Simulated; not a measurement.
## Ca2C (model cell, started as antifluorite): phonon inputs changed

Wanted: the effect of changed and faulty phonon settings on Ca2C (model cell, started as antifluorite).

Calculated with an electronic-structure code; DFT PBEsol, scalar-relativistic, plane waves, PAW.

The structure was built from a prototype and need not be the compound's stable phase.

### Step 1. The starting structure

It takes space group Fm-3m (No. 225, cubic). Conventional cell: a = 6.205 Å, b = 6.205 Å, c = 6.205 Å, α = 90.00°, β = 90.00°, γ = 90.00°. Nearest to C lie 8 Ca at 2.69 Å. Ca has 4 C at 2.69 Å nearest. Farther neighbours are not listed.

### Step 2. Zone-centre response

The cell comes from relaxations at this level that are not shown. The zone centre comes first: it holds the modes that light can see, as far as symmetry allows. No field response is asked.

input.yaml reads:

```yaml
crystal:
  lattice:
    - [0.0, 3.1025879259, 3.1025879259]
    - [3.1025879259, 0.0, 3.1025879259]
    - [3.1025879259, 3.1025879259, 0.0]
  atoms:
    - { symbol: C, position: [0.0, 0.0, 0.0] }
    - { symbol: Ca, position: [0.25, 0.25, 0.25] }
    - { symbol: Ca, position: [0.75, 0.75, 0.75] }
kpoints:
  mp_grid: { grid: [12, 12, 12] }
hamiltonian:
  xc: pbesol
scf:
  occupations: { method: gaussian, width: 0.01 }
output:
  eigenvalues: true
phonons:
  method: dfpt
```

Run with:

```sh
$ dft run input.yaml --threads 4 --pin off --max-ram 7168MiB --backend cpu --events-out ev --progress --plain --runs-dir out
```

Numbers of over 12 decimals in the logs are rounded to 6 here.

The program printed:

```text
zone centre: on kpoints.mp_grid the ground state, and the responses unless they are solved on pairs of k-points, stand on 163 of the mesh's 1728 k-points, reduced under 8 symmetry operations, with k and −k counted as one. Each operation leaves every solved displacement unchanged or reverses it
Engine: dft, aarch64-unknown-linux-gnu
Pseudopotentials: kind: paw
Pseudopotential: C, paw, valence charge 4, recommended cutoff 420 eV (normal), C.paw
Pseudopotential: Ca, paw, valence charge 10, recommended cutoff 420 eV (normal), Ca.paw
Functional definition: PBEsol
  exchange = pbesol_x
  correlation = pbesol_c
Crystal: 3 atoms, lattice volume = 59.731 Å³
Basis set: ecut = 420 eV, 1211 PW (Γ), exchange–correlation on 60×60×60 points (8 copies of the dense FFT grid, shifted against one another)
Bands: 16, of which v1, the nominal top of the filled ones, is band 12 counted from 1 (11 counted from 0)
Symmetry: 48 space group operations
k-points: 163 of 1728 (irreducible under 8 space group operations, time reversal used)
Non-local potential: C, projectors of the file, l = 0: 2, l = 1: 2, l = 2: 1
Non-local potential: Ca, projectors of the file, l = 0: 3, l = 1: 2, l = 2: 2
PAW form: soft (Blöchl's): semilocal exchange-correlation on the pseudo side does not see the compensation charge
PAW frozen core: C, regenerated for the run's functional, and the local potential with it (the file was generated under x = pbe(κ = 0.804, μ = 0.219515), c = pbe(β = 0.066725))
PAW frozen core: Ca, regenerated for the run's functional, and the local potential with it (the file was generated under x = pbe(κ = 0.804, μ = 0.219515), c = pbe(β = 0.066725))
PAW one-centre angular grid: C, 110 points (default); XC on 64 Gauss nodes
PAW one-centre angular grid: Ca, 110 points (default); XC on 64 Gauss nodes
Initial density: superposition of atomic densities (neutral atoms: chi_scale 0, normalization atom), corrected by the library's trained network
Initial wavefunctions: pseudopotential atomic-orbital guess
Functional: x = pbesol(κ = 0.804, μ = 0.123457), c = pbesol(β = 0.046)
SCF iter   1: F=—  HF=-3833.247218 eV  |F-HF|=—  |Δ(HF+E_count)|=         —  Δρ=3.94e-3  dr2=9.15e-3  ethr=1.77e-3  ⟨swp⟩=6.8  Hψ=15918  notcnv=0
preconditioner: auto → none  [insulator: Δε(μ)=0.150 eV  Ē_g=5.507 eV  σ=0.010 eV  W_gap=1.00  n_scr=14 (ndim 8)  ℏωp=13.6 eV  f_vac=0.000  D(μ)=0.00/eV (n_scr^D=0)  ε∞_Penn≈7.1]
SCF iter   2: F=—  HF=-3833.245921 eV  |F-HF|=—  |Δ(HF+E_count)|=   1.30e-3  Δρ=1.58e-3  dr2=1.53e-3  ethr=3.81e-5  ⟨swp⟩=3.0  Hψ=6445  notcnv=0
SCF iter   3: F=—  HF=-3833.246350 eV  |F-HF|=—  |Δ(HF+E_count)|=   4.28e-4  Δρ=1.39e-3  dr2=2.20e-3  ethr=6.36e-6  ⟨swp⟩=2.0  Hψ=3913  notcnv=0
SCF iter   4: F=—  HF=-3833.245947 eV  |F-HF|=—  |Δ(HF+E_count)|=   4.03e-4  Δρ=2.84e-4  dr2=3.76e-5  ethr=6.36e-6  ⟨swp⟩=2.0  Hψ=3876  notcnv=0
SCF iter   5: F=—  HF=-3833.245956 eV  |F-HF|=—  |Δ(HF+E_count)|=   9.55e-6  Δρ=1.27e-4  dr2=2.23e-5  ethr=1.57e-7  ⟨swp⟩=2.0  Hψ=3227  notcnv=0
SCF iter   6: F=—  HF=-3833.245953 eV  |F-HF|=—  |Δ(HF+E_count)|=   2.73e-6  Δρ=4.31e-5  dr2=2.55e-6  ethr=9.30e-8  ⟨swp⟩=2.0  Hψ=3004  notcnv=0
SCF iter   7: F=—  HF=-3833.245953 eV  |F-HF|=—  |Δ(HF+E_count)|=   3.17e-7  Δρ=5.91e-6  dr2=4.68e-8  ethr=1.06e-8  ⟨swp⟩=2.0  Hψ=3087  notcnv=0
SCF iter   8: F=—  HF=-3833.245953 eV  |F-HF|=—  |Δ(HF+E_count)|=   8.44e-9  Δρ=4.09e-7  dr2=2.00e-10  ethr=1.95e-10  ⟨swp⟩=2.0  Hψ=3202  notcnv=0
SCF iter   9: F=-3833.245953 eV  HF=-3833.245953 eV  |F-HF|=9.09e-13  |Δ(HF+E_count)|=  2.14e-11  Δρ=2.98e-8  dr2=9.75e-13  ethr=1.00e-12  ⟨swp⟩=4.0  Hψ=11814  notcnv=0
SCF 1 converged in 9 iterations: F = -3833.245953 eV  dr2 = 9.75e-13
  greatest PAW one-centre occupation: 0.996 electrons in one spin orbital (limit 2), on the Ca atom at site 2 (counted from 0), in its partial waves of l = 0
DFPT response loops at Γ: preconditioner auto → none (the input reference at scf.mixing.eps_inf says where Resta's filter doesn't serve); β = 0.50; Broyden in place of MSR1
SCF converged after 9 iterations
Free energy (F): -3833.245953 eV
Harris-Foulkes:  -3833.245953 eV  (|F-HF|=9.09e-13)
Internal energy: -3833.245953 eV  (E = F + TS)
E sigma→0 (E₀):  -3833.245953 eV
Fermi energy:    7.910779 eV
--- Per-component energies (eV) ---
  E_band       = -246.274125
  E_kinetic    = 642.082787
  E_local      = -1477.988668  (includes V_loc(G=0)·N_el)
  E_nonlocal   = 156.256642
  E_hartree    = 484.336595
  E_xc         = -319.180071
  E_vxc        = -399.831762  (∫ρ·V_xc dr)
  E_paw        = -1768.179777  (= ΣΔE_a)
  E_vpaw       = -135.466314  (= ΣTr[D̂ρ^β])
  E_aug_tail   = -0.000007  (compensation charges beyond the density's cutoff)
  E_ewald      = -1550.832143
  E_core_change = 0.258689  (= ΣΔE_core)
  E_smearing   = -0.000000  (= −TS)
  E_closure    = -0.000000  (closes the sum)
  Σ components = -3833.245953   (vs F -3833.245953, Δ=0.00e0)
--- Band table (eV; the first three rows and the last of 163) ---
  k-point 0: bands = [... 8 lower, -0.5619, 6.6907, 6.6907, 6.6907, 8.6942, 9.6384, 9.6384, 13.7406]
  k-point 1: bands = [... 8 lower, -0.5177, 6.5130, 6.7315, 6.7315, 9.0250, 9.6821, 9.6821, 13.3153]
  k-point 2: bands = [... 8 lower, -0.3970, 6.2034, 6.8463, 6.8463, 9.7584, 9.8137, 9.8137, 12.6590]
  k-point 162: bands = [... 8 lower, 0.2472, 6.6721, 6.6721, 7.6377, 8.3184, 10.8592, 10.8592, 12.1022]
--- Phonons (Γ-DFPT): 2 representative perturbations + reference, on 163 of 1728 k-points (Σ response iterations 6) ---
  k mesh reduced under 8 symmetry operations, with k and −k counted as one. Each operation leaves every solved displacement unchanged or reverses it
  ASR residual: 2.037e-5 → 0.000e0 eV/Å²; symmetrization residual: 3.613e-7 eV/Å²
  ASR residual per site (eV/Å²): 2.04e-5 6.40e-6 6.40e-6
  Γ frequencies (cm⁻¹): 0.00 0.00 0.00 224.53 224.53 224.53 251.36 251.36 251.36
  non-analytic LO–TO correction: not included (Born effective charges unavailable; polar crystals: no LO–TO splitting at Γ)
```

The job ended after 8.8 s (4 threads of Arm Neoverse V2, shared host; peak memory 0.73 GiB; 33 s of CPU time).

Reading the cycles: dr2 is the Hartree energy of the density residual (eV), the measure of convergence; HF is the Harris–Foulkes estimate of the energy, which meets the free energy F at convergence.

This step gave:

- gap on the k-mesh: 0.1623 eV
- volume per atom: 19.91 Å³
- sum-rule residual before enforcement: 2.04e-5 eV/Å²
- point group: m-3m
- highest optical mode at the zone centre (no LO-TO term): 251.4 cm⁻¹
- lowest optical zone-centre mode: 224.5 cm⁻¹

Without the LO-TO term. Patterns of degenerate modes are one choice out of their space. Modes at Γ, with each element's share of the kinetic energy:

| mode | frequency (cm⁻¹) | symmetry | C % | Ca % |
| --- | --- | --- | --- | --- |
| 1 | 0.0 | acoustic | 13 | 87 |
| 2 | 0.0 | acoustic | 13 | 87 |
| 3 | 0.0 | acoustic | 13 | 87 |
| 4 | 224.5 | T2g | 0 | 100 |
| 5 | 224.5 | T2g | 0 | 100 |
| 6 | 224.5 | T2g | 0 | 100 |
| 7 | 251.4 | T1u | 87 | 13 |
| 8 | 251.4 | T1u | 87 | 13 |
| 9 | 251.4 | T1u | 87 | 13 |

Displacements in mode 5 (224.5 cm⁻¹), the largest set to 1:
```
C1   0.00  0.00  0.00
Ca2  0.00  0.00  1.00
Ca3  0.00  0.00 -1.00
```

Displacements in mode 8 (251.4 cm⁻¹), the largest set to 1:
```
C1   0.00  0.93  1.00
Ca2  0.00 -0.14 -0.15
Ca3  0.00 -0.14 -0.15
```

Before it was imposed, the acoustic sum rule was missed by 2.0e-5 eV/Å². Small misses are needed for a sound result but don't prove that mesh and cutoff are converged. The lowest optical mode is real, 225 cm⁻¹.

### Step 3. The dispersion

Stability and thermal properties need the whole zone. Linear response on a 4×4×4 q mesh gives force constants as far as a supercell of that size would.

Changes to input.yaml since step 2:

```diff
@@ -19 +19,8 @@
   method: dfpt
+  qmesh: [4, 4, 4]
+  temperatures: { t_max: 1000, t_step: 50 }
+  qpath:
+    path:
+      - [[0.0, 0.0, 0.0], [0.5, 0.0, 0.5], [0.625, 0.25, 0.625]]
+      - [[0.375, 0.375, 0.75], [0.0, 0.0, 0.0], [0.5, 0.5, 0.5], [0.5, 0.25, 0.75], [0.5, 0.0, 0.5]]
+    npoints: 10
```

The program printed:

```text
Warning: phonons: the dynamical matrix that this run interpolates holds no multipole term above the dipole-dipole one, and a site of this crystal is no centre of inversion, so its interpolated transverse optical and acoustic branches and sound speeds can stay off near Gamma, and the density of states and the thermodynamics with them. What a run solves at a wave vector of phonons.qpoints, Gamma apart, where the deck admits one, is free of this, and under fd what a larger phonons.supercell samples
[...]
Crystal: 3 atoms, lattice volume = 59.731 Å³
Basis set: ecut = 420 eV, 1211 PW (Γ), exchange–correlation on 60×60×60 points (8 copies of the dense FFT grid, shifted against one another)
Bands: 16, of which v1, the nominal top of the filled ones, is band 12 counted from 1 (11 counted from 0)
Symmetry: 48 space group operations
k-points: 72 of 1728
[...]
SCF iter   1: F=—  HF=-3833.247288 eV  |F-HF|=—  |Δ(HF+E_count)|=         —  Δρ=3.94e-3  dr2=9.18e-3  ethr=1.77e-3  ⟨swp⟩=6.8  Hψ=7072  notcnv=0
[...]
SCF iter   9: F=-3833.245953 eV  HF=-3833.245953 eV  |F-HF|=9.09e-13  |Δ(HF+E_count)|=  4.55e-11  Δρ=3.99e-8  dr2=1.71e-12  ethr=1.00e-12  ⟨swp⟩=4.0  Hψ=5252  notcnv=0
SCF 1 converged in 9 iterations: F = -3833.245953 eV  dr2 = 1.71e-12
[...]
iter 1 solved again at ethr=1.78e-6 eV; its pass at ethr=3.10e-3 eV (dr2=4.28e-4 eV) is discarded
SCF iter   1: F=—  HF=-3833.245954 eV  |F-HF|=—  |Δ(HF+E_count)|=         —  Δρ=7.22e-7  dr2=1.89e-10  ethr=1.78e-6  ⟨swp⟩=2.3  Hψ=9770  notcnv=0
eigensolver tolerance schedule: the retry pair's looser diagonalisation over-reported the residual by 2263765.77 of it (diagonalisation noise at an unbounded share of the residual, at the tolerance the schedule requests for it); recorded, not acted on — ethr = c·dr2/N_el stays at c = 1.0e-1
[...]
SCF iter   2: F=—  HF=-3833.245953 eV  |F-HF|=—  |Δ(HF+E_count)|=   1.02e-6  Δρ=7.69e-7  dr2=5.66e-10  ethr=1.00e-12  ⟨swp⟩=4.1  Hψ=3296  notcnv=0
[...]
SCF iter   5: F=-3833.245953 eV  HF=-3833.245953 eV  |F-HF|=9.09e-13  |Δ(HF+E_count)|=  1.36e-12  Δρ=1.15e-7  dr2=5.33e-12  ethr=1.00e-12  ⟨swp⟩=1.0  Hψ=2592  notcnv=0
SCF 2 converged in 5 iterations: F = -3833.245953 eV  dr2 = 5.33e-12
k-points: 163 of 1728 (irreducible under 8 space group operations, time reversal used)
[...]
SCF iter   3: F=-3833.245953 eV  HF=-3833.245953 eV  |F-HF|=3.00e-11  |Δ(HF+E_count)|=  1.63e-10  Δρ=2.84e-7  dr2=5.80e-11  ethr=1.00e-12  ⟨swp⟩=4.1  Hψ=12648  notcnv=0
SCF 3 converged in 3 iterations: F = -3833.245953 eV  dr2 = 5.80e-11
NSCF: frozen V_eff on 163 k-points
[...]
── the response to a field inside a basis, on 12×12×12 k-points: an SCF that follows is theirs, and a resumed run solves both again ──
Bands: 13, of which v1, the nominal top of the filled ones, is band 12 counted from 1 (11 counted from 0)
k-points: 182 of 1728 (irreducible under 12 space group operations)
[...]
Eigensolver: Dense (182 Hₖ)
SCF iter   1: F=—  HF=-3833.243813 eV  |F-HF|=—  |Δ(HF+E_count)|=         —  Δρ=1.08e-4  dr2=1.57e-6  ethr=1.00e-1
[...]
SCF iter   4: F=-3833.243814 eV  HF=-3833.243814 eV  |F-HF|=1.01e-9  |Δ(HF+E_count)|=   1.55e-8  Δρ=3.04e-6  dr2=2.48e-9  ethr=3.22e-9
SCF 1 converged in 4 iterations: F = -3833.243814 eV  dr2 = 2.48e-9
[...]
WARN: eigensolver did not converge in 3 slots of this pass, the one above among them; of largest residual over every band (k=1): 1 band(s) unlocked (lowest unlocked band 15, counted from 0; max residual 7.78e-6 eV among the unlocked bands, 7.78e-6 eV over every band); of lowest unlocked band (k=1): band 15
[...]
DFPT response loops at q = (0, 0, 0.25) (fractional): preconditioner auto → Resta (q_TF=auto, 2.344 Å⁻¹)  ε∞=19.2 (no band partly filled); β = 1.00, the filter's whole step (`scf.mixing.beta` (0.50) is not read by the response loops at its default; to damp them type it under 1.00, their step now; it binds the ground state too); Broyden in place of MSR1
[...]
SCF converged after 9 iterations
Free energy (F): -3833.245953 eV
[...]
Internal energy: -3833.245953 eV  (E = F + TS)
E sigma→0 (E₀):  -3833.245953 eV
Fermi energy:    7.910779 eV
[...]
--- Band table (eV; the first three rows and the last of 72) ---
  k-point 0: bands = [... 8 lower, -0.5619, 6.6907, 6.6907, 6.6907, 8.6942, 9.6384, 9.6384, 13.7406]
  k-point 1: bands = [... 8 lower, -0.5177, 6.5130, 6.7315, 6.7315, 9.0250, 9.6821, 9.6821, 13.3153]
  k-point 2: bands = [... 8 lower, -0.3970, 6.2034, 6.8463, 6.8463, 9.7584, 9.8137, 9.8137, 12.6590]
  k-point 71: bands = [... 8 lower, 0.2472, 6.6721, 6.6721, 7.6377, 8.3184, 10.8592, 10.8592, 12.1022]
--- Phonons (Γ-DFPT): 2 representative perturbations + reference (Σ response iterations 6) ---
  ASR residual: 2.708e-5 → 0.000e0 eV/Å²; symmetrization residual: 3.475e-7 eV/Å²
  ASR residual per site (eV/Å²): 2.71e-5 5.02e-6 5.02e-6
  Γ frequencies (cm⁻¹): 0.00 0.00 0.00 224.53 224.53 224.53 251.36 251.36 251.36
  Unit cell's response to a homogeneous field: 3 representative field directions (Σ response iterations 12)
  ε∞ (high-frequency dielectric tensor):
       15.528406     0.000000    -0.000000
        0.000000    15.528406    -0.000000
       -0.000000    -0.000000    15.528406
  ε⁰ (static dielectric tensor): not given — the deck does not say what the cell's rigid motions are, and on a molecule in a box or a wire the rigid rotations would enter the sum over the modes at Γ. For a crystal or a slab, whose only rigid motions are the translations, set phonons.rigid_motions: translations.
  Born effective charges Z* (e; rows j = field, columns β = displacement):
    site 0:
        -4.31415    0.00000    0.00000
         0.00000   -4.31415    0.00000
        -0.00000   -0.00000   -4.31415
    site 1:
         2.15708   -0.00000   -0.00000
        -0.00000    2.15708   -0.00000
         0.00000    0.00000    2.15708
    site 2:
         2.15708    0.00000   -0.00000
         0.00000    2.15708   -0.00000
         0.00000    0.00000    2.15708
  Z* charge neutrality: 1.142e-3 e pre-enforcement
  solved inside a basis spanned on the 12×12×12 k-mesh, on 12×12×12 k-points, its susceptibility summed on 16×16×16: ε∞ is read to err by 5.5e-2, Z* by 1.8e-2 e; Z* is corrected for what the basis lacks
  optical modes at Γ without the LO–TO term, one row a degenerate level:
      ω (cm⁻¹)  modes    IR ((D/Å)²/amu)
        224.53      3             0.0000
        251.36      3           123.3203
  optical modes at Γ + LO–TO along q̂ = [1.0000, 0.0000, 0.0000]:
      ω (cm⁻¹)  modes    IR ((D/Å)²/amu)
        224.53      3             0.0000
        251.36      2            82.2135
        397.12      1            41.1068
  optical modes at Γ + LO–TO along q̂ = [0.0000, 1.0000, 0.0000]:
      ω (cm⁻¹)  modes    IR ((D/Å)²/amu)
        224.53      3             0.0000
        251.36      2            82.2135
        397.12      1            41.1068
  optical modes at Γ + LO–TO along q̂ = [0.0000, 0.0000, 1.0000]:
      ω (cm⁻¹)  modes    IR ((D/Å)²/amu)
        224.53      3             0.0000
        251.36      2            82.2135
        397.12      1            41.1068
--- Phonons (arbitrary-q DFPT): 8 irreducible q on the 4×4×4 mesh ---
  q = [0.0000, 0.0000, 0.0000] (star 1, of the zone-centre solve; hermiticity 1.61e-7, symmetrization 1.69e-14): 0.00 0.00 0.00 224.53 224.53 224.53 251.36 251.36 251.36
  q = [0.0000, 0.0000, 0.2500] (star 8, 2 solved perturbations on 936 of 1728 k-point pairs; hermiticity 1.12e-7, symmetrization 8.89e-14): 101.13 101.13 117.09 210.49 210.49 213.62 249.69 249.69 412.27
[...]
q = [0.0000, 0.2500, 0.2500] (star 6, 4 solved perturbations in 1608 linear systems a pass and spin channel, the states on 510 of 1728 k-point pairs; hermiticity 1.24e-7, symmetrization 6.47e-14): 59.52 59.52 152.83 192.78 219.26 219.26 273.92 273.92 416.89
[...]
sum rule: each row above includes the acoustic sum rule's correction from the zone centre's row sums; it moved no ω² by more than (0.78 cm⁻¹)²
  mesh force constants: q→R imaginary residual 8.62e-18; ASR residual 2.708e-5 → 0.000e0 eV/Å²; symmetrization residual 3.553e-15 eV/Å²
  interpolated dispersion: 63 rows × 9 modes
  density of states and harmonic sums: on the 20×20×20 q-mesh, interpolated from the force constants of a 4×4×4 supercell (with the dipole–dipole term)
  largest difference from the sums on the solved wave vectors: F 2.57e-2 eV, S 3.29e-5 and C_V 7.42e-6 eV/K
  zero-point energy: 0.118034 eV/cell   skipped modes (ω ≤ 0): 34, of them read as no rigid motion or as one in doubt: 31 (1.039e-1 modes/cell left out, lowest -59.69 cm⁻¹)   left out of the sums: 1.16e-2 of the cell's modes: C_V's classical limit lies that fraction below 3 k_B per atom; for a crystal, a wire or a layer, F and S can be off by more, and a phonons.interpolated_qmesh denser along its periods is the remedy for the sampling
```

The job ended after 5 min (4 threads; peak memory 3.8 GiB).

Numbers from this step:

- sum-rule residual before enforcement: 2.71e-5 eV/Å²
- lowest frequency on the path: -59.69 cm⁻¹
- highest frequency on the path or at a solved wavevector: 416.9 cm⁻¹
- lowest mode on the q mesh (acoustic modes at Γ apart): -59.69 cm⁻¹

Frequencies (cm⁻¹) solved at each irreducible wavevector; negative means imaginary. Frequencies by wavevector, by row:

| q in reciprocal lattice units | star | mode 1 | mode 2 | mode 3 | mode 4 | mode 5 | mode 6 | mode 7 | mode 8 | mode 9 |
| --- | --- | --- | --- | --- | --- | --- | --- | --- | --- | --- |
| 0 0 0 | 1 | 0 | 0 | 0 | 224.5 | 224.5 | 224.5 | 251.4 | 251.4 | 251.4 |
| 0 0 0.25 | 8 | 101.1 | 101.1 | 117.1 | 210.5 | 210.5 | 213.6 | 249.7 | 249.7 | 412.3 |
| 0 0 -0.5 | 4 | 156.6 | 167.2 | 167.2 | 189.2 | 189.2 | 211.5 | 232.7 | 232.7 | 401.2 |
| 0 0.25 0.25 | 6 | 59.5 | 59.5 | 152.8 | 192.8 | 219.3 | 219.3 | 273.9 | 273.9 | 416.9 |
| 0 0.25 -0.5 | 24 | 81.3 | 113.3 | 114.2 | 209.8 | 210.7 | 254.8 | 260 | 300.5 | 386.9 |
| 0 0.25 -0.25 | 12 | 61.6 | 157.3 | 170.6 | 182.8 | 185.2 | 226.9 | 250.4 | 309.2 | 390.7 |
| 0 -0.5 -0.5 | 3 | -59.7 | 84.1 | 84.1 | 206.9 | 206.9 | 281.2 | 281.2 | 300.7 | 387.2 |
| 0.25 -0.5 -0.25 | 6 | -18 | 60.8 | 175.7 | 175.7 | 207.9 | 275.3 | 297.8 | 339.8 | 339.8 |

Symmetry leaves 8 wavevectors to solve. The lowest mode among them, the acoustic zeros apart, lies at q = (0, -0.5, -0.5) and is imaginary, 59.7i cm⁻¹, so the energy falls along it.

(Part 1 of 2 ends here.)

[Logs are printed without paths, hosts, clocks, repeated set-up lines and the standing remarks that a program may print on its own settings, such as how far it seeks lower states.]

[Hosts, paths, dates, database ids (printed as entryN), source tags and the programs' standing remarks are cut or masked in the printed files.]
